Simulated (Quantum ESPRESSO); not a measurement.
# Angle-resolved view of an H-terminated C(111) film of 18 planes

How far below the vacuum do the levels of an H-terminated C(111) film of 18 planes lie, and where along the normal do they sit?

Calculated with Quantum ESPRESSO 7.5; DFT, PBEsol, plane waves, ultrasoft GBRV pseudopotentials, scalar-relativistic.

### 1. Starting point

The cell holds 20 atoms: 2 H and 18 C. Its edges and angles: a = 2.522 Å, b = 2.522 Å, c = 33.210 Å, α = 90.0°, β = 90.0°, γ = 60.0°. It derives from C. How the cell was made: hydrogen film; 18 atomic planes, hydrogen on both faces; atomic planes: 18. Regions: L1, 1 atom (1 H); L2, 1 atom (1 C); L3, 1 atom (1 C); mid, 2 atoms (2 C); rest, 15 atoms (14 C and 1 H). Vacuum lies along c.

### 2. Relaxing the atoms

Levels and vacuum steps follow bond lengths, so the atoms are relaxed first. 6 atoms are held to stand for the bulk.

relax.in reads:

```
&control
  calculation = 'relax'
  prefix = 'pes'
  outdir = './tmp'
  pseudo_dir = './pp'
  tprnfor = .true.
  nstep = 45
  forc_conv_thr = 0.00117
/
&system
  ibrav = 0
  nat = 20
  ntyp = 2
  ecutwfc = 40.0
  ecutrho = 200.0
  occupations = 'smearing'
  nbnd = 53
  smearing = 'fd'
  degauss = 0.00147
/
&electrons
  conv_thr = 1.2e-07
  mixing_beta = 0.3
  electron_maxstep = 120
  mixing_mode = 'local-TF'
/
&ions
/
ATOMIC_SPECIES
H 1.0080 h_pbesol_v1.4.uspp.F.UPF
C 12.0110 c_pbesol_v1.2.uspp.F.UPF
CELL_PARAMETERS angstrom
 2.522249889 0.000000000 0.000000000
 1.261124944 2.184332478 0.000000000
 0.000000000 0.000000000 33.210119384
ATOMIC_POSITIONS crystal
H 0.000000000 0.000000000 0.789220872
C 0.000000000 0.000000000 0.755797325
C 0.666666667 0.666666667 0.740294457
C 0.666666667 0.666666667 0.693785852
C 0.333333333 0.333333333 0.678282984
C 0.333333333 0.333333333 0.631774379
C 0.000000000 0.000000000 0.616271511
C 0.000000000 0.000000000 0.569762907 0 0 0
C 0.666666667 0.666666667 0.554260039 0 0 0
C 0.666666667 0.666666667 0.507751434 0 0 0
C 0.333333333 0.333333333 0.492248566 0 0 0
C 0.333333333 0.333333333 0.445739961 0 0 0
C 0.000000000 0.000000000 0.430237093 0 0 0
C 0.000000000 0.000000000 0.383728489
C 0.666666667 0.666666667 0.368225621
C 0.666666667 0.666666667 0.321717016
C 0.333333333 0.333333333 0.306214148
C 0.333333333 0.333333333 0.259705543
C 0.000000000 0.000000000 0.244202675
H 0.000000000 0.000000000 0.210779128
K_POINTS automatic
12 12 1 0 0 0
```

Command:

```console
> OMP_NUM_THREADS=1 mpirun -n 4 pw.x -nk 4 -in relax.in > relax.out
```

The program printed:

```text
Program PWSCF v.7.5 starts

     This program is part of the open-source Quantum ESPRESSO suite
     for quantum simulation of materials; please cite
         "P. Giannozzi et al., J. Phys.:Condens. Matter 21 395502 (2009);
         "P. Giannozzi et al., J. Phys.:Condens. Matter 29 465901 (2017);
         "P. Giannozzi et al., J. Chem. Phys. 152 154105 (2020);
          URL
     in publications or presentations arising from this work. More details at

     Parallel version (MPI & OpenMP), running on       4 processor cores
     Number of MPI processes:                 4
     Threads/MPI process:                     1

     MPI processes distributed on     1 nodes
     74558 MiB available memory on the printing compute node when the environment starts

     Current dimensions of program PWSCF are:
     Max number of different atomic species (ntypx) = 10
     Max number of k-points (npk) =  40000
     Max angular momentum in pseudopotentials (lmaxx) =  4
     Message from routine setup:
     using ibrav=0 with symmetry is DISCOURAGED, use correct ibrav instead

     K-points division:     npool     =       4
     Subspace diagonalization in iterative solution of the eigenvalue problem:
     a serial algorithm will be used

     G-vector sticks info
     --------------------
     sticks:   dense  smooth     PW     G-vecs:    dense   smooth      PW
     Sum         313     253     85                59179    42421    8343

     Using Slab Decomposition

     bravais-lattice index     =            0
     lattice parameter (alat)  =       4.7664  a.u.
     unit-cell volume          =    1234.7354 (a.u.)^3
     number of atoms/cell      =           20
     number of atomic types    =            2
     number of electrons       =        74.00
     number of Kohn-Sham states=           53
     kinetic-energy cutoff     =      40.0000  Ry
     charge density cutoff     =     200.0000  Ry
     scf convergence threshold =      1.2E-07
     mixing beta               =       0.3000
     number of iterations used =            8  local-TF  mixing
     energy convergence thresh.=      1.0E-04
     force convergence thresh. =      1.2E-03
     Exchange-correlation= SLA  PW   PSX  PSC
                           (   1   4  10   8   0   0   0)
     nstep                     =           45

     celldm(1)=   4.766362  celldm(2)=   0.000000  celldm(3)=   0.000000
     celldm(4)=   0.000000  celldm(5)=   0.000000  celldm(6)=   0.000000

     crystal axes: (cart. coord. in units of alat)
               a(1) = (   1.000000   0.000000   0.000000 )
               a(2) = (   0.500000   0.866025   0.000000 )
               a(3) = (   0.000000   0.000000  13.166863 )

     reciprocal axes: (cart. coord. in units 2 pi/alat)
               b(1) = (  1.000000 -0.577350  0.000000 )
               b(2) = (  0.000000  1.154701  0.000000 )
               b(3) = (  0.000000  0.000000  0.075948 )

     PseudoPot. # 1 for H  read from file:
     ./pp/h_pbesol_v1.4.uspp.F.UPF
     Pseudo is Ultrasoft, Zval =  1.0
     Generated by new atomic code, or converted to UPF format
     Using radial grid of  615 points,  2 beta functions with:
                l(1) =   0
                l(2) =   0
     Q(r) pseudized with  8 coefficients,  rinner =    0.700

     PseudoPot. # 2 for C  read from file:
     ./pp/c_pbesol_v1.2.uspp.F.UPF
     Pseudo is Ultrasoft + core correction, Zval =  4.0
     Generated by new atomic code, or converted to UPF format
     Using radial grid of  721 points,  4 beta functions with:
                l(1) =   0
                l(2) =   0
                l(3) =   1
                l(4) =   1
     Q(r) pseudized with  8 coefficients,  rinner =    1.100   1.100   1.100

     atomic species   valence    mass     pseudopotential
     H                 1.00     1.00800     H ( 1.00)
     C                 4.00    12.01100     C ( 1.00)

     12 Sym. Ops., with inversion, found

   Cartesian axes

     site n.     atom                  positions (alat units)
         1        H      tau(   1) = (   0.0000000   0.0000000  10.3915633  )
         2        C      tau(   2) = (   0.0000000   0.0000000   9.9514800  )
         3        C      tau(   3) = (   1.0000000   0.5773503   9.7473559  )
         4        C      tau(   4) = (   1.0000000   0.5773503   9.1349834  )
         5        C      tau(   5) = (   0.5000000   0.2886751   8.9308593  )
         6        C      tau(   6) = (   0.5000000   0.2886751   8.3184869  )
         7        C      tau(   7) = (   0.0000000   0.0000000   8.1143627  )
         8        C      tau(   8) = (   0.0000000   0.0000000   7.5019903  )
         9        C      tau(   9) = (   1.0000000   0.5773503   7.2978661  )
        10        C      tau(  10) = (   1.0000000   0.5773503   6.6854937  )
        11        C      tau(  11) = (   0.5000000   0.2886751   6.4813696  )
        12        C      tau(  12) = (   0.5000000   0.2886751   5.8689971  )
        13        C      tau(  13) = (   0.0000000   0.0000000   5.6648730  )
        14        C      tau(  14) = (   0.0000000   0.0000000   5.0525005  )
        15        C      tau(  15) = (   1.0000000   0.5773503   4.8483764  )
        16        C      tau(  16) = (   1.0000000   0.5773503   4.2360040  )
        17        C      tau(  17) = (   0.5000000   0.2886751   4.0318798  )
        18        C      tau(  18) = (   0.5000000   0.2886751   3.4195074  )
        19        C      tau(  19) = (   0.0000000   0.0000000   3.2153832  )
        20        H      tau(  20) = (   0.0000000   0.0000000   2.7753000  )

     number of k points=    19  Fermi-Dirac smearing, width (Ry)=  0.0015
                       cart. coord. in units 2pi/alat
        k(    1) = (   0.0000000   0.0000000   0.0000000), wk =   0.0138889
        k(    2) = (   0.0000000   0.0962250   0.0000000), wk =   0.0833333
        k(    3) = (   0.0000000   0.1924501   0.0000000), wk =   0.0833333
        k(    4) = (   0.0000000   0.2886751   0.0000000), wk =   0.0833333
        k(    5) = (   0.0000000   0.3849002   0.0000000), wk =   0.0833333
        k(    6) = (   0.0000000   0.4811252   0.0000000), wk =   0.0833333
        k(    7) = (   0.0000000  -0.5773503   0.0000000), wk =   0.0416667
        k(    8) = (   0.0833333   0.1443376   0.0000000), wk =   0.0833333
        k(    9) = (   0.0833333   0.2405626   0.0000000), wk =   0.1666667
        k(   10) = (   0.0833333   0.3367877   0.0000000), wk =   0.1666667
        k(   11) = (   0.0833333   0.4330127   0.0000000), wk =   0.1666667
        k(   12) = (   0.0833333  -0.6254628   0.0000000), wk =   0.1666667
[...]
k = 0.0000-0.5774 0.0000 (  5296 PWs)   bands (ev):

[...]
k = 0.0833 0.1443 0.0000 (  5255 PWs)   bands (ev):

[...]
k = 0.0833 0.2406 0.0000 (  5235 PWs)   bands (ev):

[...]
k = 0.0833 0.3368 0.0000 (  5266 PWs)   bands (ev):

[...]
k = 0.0833 0.4330 0.0000 (  5287 PWs)   bands (ev):

[...]
k = 0.0833-0.6255 0.0000 (  5294 PWs)   bands (ev):

[...]
14.1614  14.3075  14.5897  14.6767  14.8261

          k = 0.1667 0.2887 0.0000 (  5273 PWs)   bands (ev):

[...]
14.4223  14.7403  14.9551  15.1519  15.3135

          k = 0.1667 0.3849 0.0000 (  5266 PWs)   bands (ev):

[...]
14.7732  14.8638  15.0209  15.1783  15.3364

          k = 0.1667-0.6736 0.0000 (  5288 PWs)   bands (ev):

[...]
14.6655  14.8319  15.0880  15.1108  15.4583

          k = 0.1667-0.5774 0.0000 (  5284 PWs)   bands (ev):

[...]
14.6784  14.8549  15.0240  15.0265  15.2756

          k = 0.2500-0.7217 0.0000 (  5269 PWs)   bands (ev):

[...]
15.3233  15.5390  15.7230  15.9631  16.4053

          k = 0.2500-0.6255 0.0000 (  5300 PWs)   bands (ev):

[...]
0.9840   1.3981   1.5126   1.7684   2.1290  11.9128  12.3988  12.7706
    12.9484  13.3444  13.5407  13.7963  14.0525  14.5977  15.1321  15.3670
    15.4397  15.9894  16.4887  16.6476  16.8320

          k = 0.3333-0.5774 0.0000 (  5265 PWs)   bands (ev):

    -7.8853  -7.8853  -7.8692  -7.8245  -7.8245  -7.7994  -7.7704  -7.7704
    -6.5214  -6.5161  -5.5045  -5.5045  -5.4375  -5.1764  -5.1764  -5.0415
    -4.7921  -4.7921  -3.1899  -3.1447  -3.1447  -2.7068  -2.5770  -2.5770
    -2.0750  -1.9834  -1.9834   0.2187   0.3473   0.3473   0.5826   0.8243
     0.8243   1.0694   1.2509   1.2509   1.3535  12.4629  12.4629  12.6196
    12.9795  12.9795  13.3302  13.8836  13.8836  14.1696  15.4083  15.4083
    15.7968  16.3462  16.7020  16.7020  17.6075

     the Fermi energy is     7.3985 ev

!    total energy              =    -208.86301004 Ry
     estimated scf accuracy    <          1.0E-09 Ry
     smearing contrib. (-TS)   =       0.00000000 Ry
     internal energy E=F+TS    =    -208.86301004 Ry

     The total energy is F=E-TS. E is the sum of the following terms:
     one-electron contribution =   -6608.62825191 Ry
     hartree contribution      =    3339.43556997 Ry
     xc contribution           =     -67.24220727 Ry
     ewald contribution        =    3127.57187917 Ry

     convergence has been achieved in  14 iterations

[...]
Forces acting on atoms (cartesian axes, Ry/au):

[...]
atom   13 type  2   force =     0.00000000    0.00000000   -0.00127196
     atom   14 type  2   force =     0.00000000    0.00000000    0.00082577
     atom   15 type  2   force =     0.00000000    0.00000000    0.00119640
     atom   16 type  2   force =     0.00000000    0.00000000    0.00231699
     atom   17 type  2   force =     0.00000000    0.00000000    0.00228959
     atom   18 type  2   force =     0.00000000    0.00000000    0.00088778
     atom   19 type  2   force =     0.00000000    0.00000000    0.00099953
     atom   20 type  1   force =     0.00000000    0.00000000   -0.00095628

     Total force =     0.005554     Total SCF correction =     0.000071
     Energy error            =      4.3E-05 Ry
     Gradient error          =      2.3E-03 Ry/Bohr

     number of scf cycles    =   7
     number of bfgs steps    =   6

     energy             old  =    -208.8629665497 Ry
     energy             new  =    -208.8630100371 Ry

     CASE: energy            _new < energy            _old

     new trust radius        =       0.0101655861 bohr
     new conv_thr            =       0.0000000012 Ry

ATOMIC_POSITIONS (crystal)
[...]
C                0.0000000000        0.0000000000        0.6163184241
C                0.0000000000        0.0000000000        0.5697629070    0   0   0
C                0.6666666670        0.6666666670        0.5542600390    0   0   0
C                0.6666666670        0.6666666670        0.5077514340    0   0   0
C                0.3333333330        0.3333333330        0.4922485660    0   0   0
C                0.3333333330        0.3333333330        0.4457399610    0   0   0
C                0.0000000000        0.0000000000        0.4302370930    0   0   0
C                0.0000000000        0.0000000000        0.3836815759
C                0.6666666670        0.6666666670        0.3681827481
C                0.6666666670        0.6666666670        0.3217206930
C                0.3333333330        0.3333333330        0.3063054254
C                0.3333333330        0.3333333330        0.2597542977
C               -0.0000000000       -0.0000000000        0.2452118242
H               -0.0000000000        0.0000000000        0.2115683419

     XML data file
     NEW-OLD atomic charge density approx. for the potential

     negative rho (up, down):  1.266E-04 0.000E+00

     total cpu time spent up to now is      111.6 secs

     per-process dynamical memory:    92.1 Mb

     Self-consistent Calculation

     iteration #  1     ecut=    40.00 Ry     beta= 0.30
     Davidson diagonalization with overlap
     ethr =  1.00E-06,  avg # of iterations =  3.1

     Threshold (ethr) on eigenvalues was too large:
     Diagonalizing with lowered threshold

     Davidson diagonalization with overlap
     ethr =  7.29E-08,  avg # of iterations =  1.9

     negative rho (up, down):  1.301E-04 0.000E+00

     total cpu time spent up to now is      113.6 secs

     total energy              =    -208.86307292 Ry
     estimated scf accuracy    <       0.00005919 Ry

     iteration #  2     ecut=    40.00 Ry     beta= 0.30
     Davidson diagonalization with overlap
     ethr =  8.00E-08,  avg # of iterations =  1.0

     negative rho (up, down):  1.424E-04 0.000E+00

     total cpu time spent up to now is      114.3 secs

     total energy              =    -208.86306030 Ry
     estimated scf accuracy    <       0.00003565 Ry

     iteration #  3     ecut=    40.00 Ry     beta= 0.30
     Davidson diagonalization with overlap
     ethr =  4.82E-08,  avg # of iterations =  2.0

     negative rho (up, down):  1.427E-04 0.000E+00

     total cpu time spent up to now is      115.2 secs

     total energy              =    -208.86306458 Ry
     estimated scf accuracy    <       0.00000095 Ry

     iteration #  4     ecut=    40.00 Ry     beta= 0.30
     Davidson diagonalization with overlap
     ethr =  1.28E-09,  avg # of iterations =  2.0

     negative rho (up, down):  1.437E-04 0.000E+00

     total cpu time spent up to now is      116.1 secs

     total energy              =    -208.86306464 Ry
     estimated scf accuracy    <       0.00000069 Ry

     iteration #  5     ecut=    40.00 Ry     beta= 0.30
     Davidson diagonalization with overlap
     ethr =  9.38E-10,  avg # of iterations =  1.0

     negative rho (up, down):  1.433E-04 0.000E+00

     total cpu time spent up to now is      116.9 secs

     total energy              =    -208.86306465 Ry
     estimated scf accuracy    <       0.00000051 Ry

     iteration #  6     ecut=    40.00 Ry     beta= 0.30
     Davidson diagonalization with overlap
     ethr =  6.84E-10,  avg # of iterations =  1.0

     negative rho (up, down):  1.397E-04 0.000E+00

     total cpu time spent up to now is      117.6 secs

     total energy              =    -208.86306462 Ry
     estimated scf accuracy    <       0.00000042 Ry

     iteration #  7     ecut=    40.00 Ry     beta= 0.30
     Davidson diagonalization with overlap
     ethr =  5.73E-10,  avg # of iterations =  1.0

     negative rho (up, down):  1.398E-04 0.000E+00

     total cpu time spent up to now is      118.4 secs

     total energy              =    -208.86306461 R
```

Wall time 2.8 min (4 MPI ranks of AMD EPYC 9B45 (Zen 5), shared host); 11 min of CPU time.

Step by step:

| step | energy less that of the first step (eV) | largest force (eV/Å) |
| --- | --- | --- |
| 1 | 0.0000 | 1.1651 |
| 2 | -0.0162 | 0.6739 |
| 3 | -0.0287 | 0.1493 |
| 4 | -0.0298 | 0.0905 |
| 5 | -0.0307 | 0.0926 |
| 6 | -0.0317 | 0.0606 |
| 7 | -0.0323 | 0.0596 |
| 8 | -0.0330 | 0.0566 |
| 9 | -0.0339 | 0.0574 |
| 10 | -0.0348 | 0.0656 |
| 11 | -0.0350 | 0.1024 |

The atoms that moved most (Å):

| atom | dx | dy | dz | length |
| --- | --- | --- | --- | --- |
| C19 | 0.000 | 0.000 | 0.046 | 0.046 |
| C2 | 0.000 | 0.000 | -0.046 | 0.046 |
| H20 | 0.000 | 0.000 | 0.038 | 0.038 |
| H1 | 0.000 | 0.000 | -0.038 | 0.038 |
| C17 | 0.000 | 0.000 | 0.017 | 0.017 |
| C4 | 0.000 | 0.000 | -0.017 | 0.017 |
| C18 | 0.000 | 0.000 | 0.015 | 0.015 |
| C3 | 0.000 | 0.000 | -0.015 | 0.015 |

Final coordinates:

```cif
data_structure
_symmetry_space_group_name_H-M 'P 1'
_symmetry_Int_Tables_number 1
_cell_length_a 2.5223
_cell_length_b 2.5222
_cell_length_c 33.2101
_cell_angle_alpha 90.000
_cell_angle_beta 90.000
_cell_angle_gamma 60.000
_cell_volume 182.97
loop_
_atom_site_label
_atom_site_type_symbol
_atom_site_fract_x
_atom_site_fract_y
_atom_site_fract_z
_atom_site_occupancy
H1 H 0.00000 0.00000 0.78807 1
C2 C 0.00000 0.00000 0.75440 1
C3 C 0.66667 0.66667 0.73984 1
C4 C 0.66667 0.66667 0.69328 1
C5 C 0.33333 0.33333 0.67789 1
C6 C 0.33333 0.33333 0.63155 1
C7 C 0.00000 0.00000 0.61612 1
C8 C 0.00000 0.00000 0.56976 1
C9 C 0.66667 0.66667 0.55426 1
C10 C 0.66667 0.66667 0.50775 1
C11 C 0.33333 0.33333 0.49225 1
C12 C 0.33333 0.33333 0.44574 1
C13 C 0.00000 0.00000 0.43024 1
C14 C 0.00000 0.00000 0.38388 1
C15 C 0.66667 0.66667 0.36845 1
C16 C 0.66667 0.66667 0.32211 1
C17 C 0.33333 0.33333 0.30672 1
C18 C 0.33333 0.33333 0.26016 1
C19 C 0.00000 0.00000 0.24560 1
H20 H 0.00000 0.00000 0.21193 1
```

Numbers from this step:

- free energy: -2841.7288 eV
- Fermi energy: 7.433 eV
- gap on the k-mesh: 2.665 eV

The relaxation ends 1.8 meV an atom lower, with a reported largest force of 0.10 eV/Å.

[end of part 1 of 3]

[Logs are printed without paths, hosts, clocks, repeated set-up lines and the standing remarks that a program may print on its own settings, such as how far it seeks lower states.]

[Hosts, paths, dates, database ids (printed as entryN), source tags and the programs' standing remarks are cut or masked in the printed files.]

[Maps of the electrostatic potential energy from the unnamed code leave out the sawtooth potential of an applied field or a dipole correction, so their vacuum need not be flat; work functions include it.]
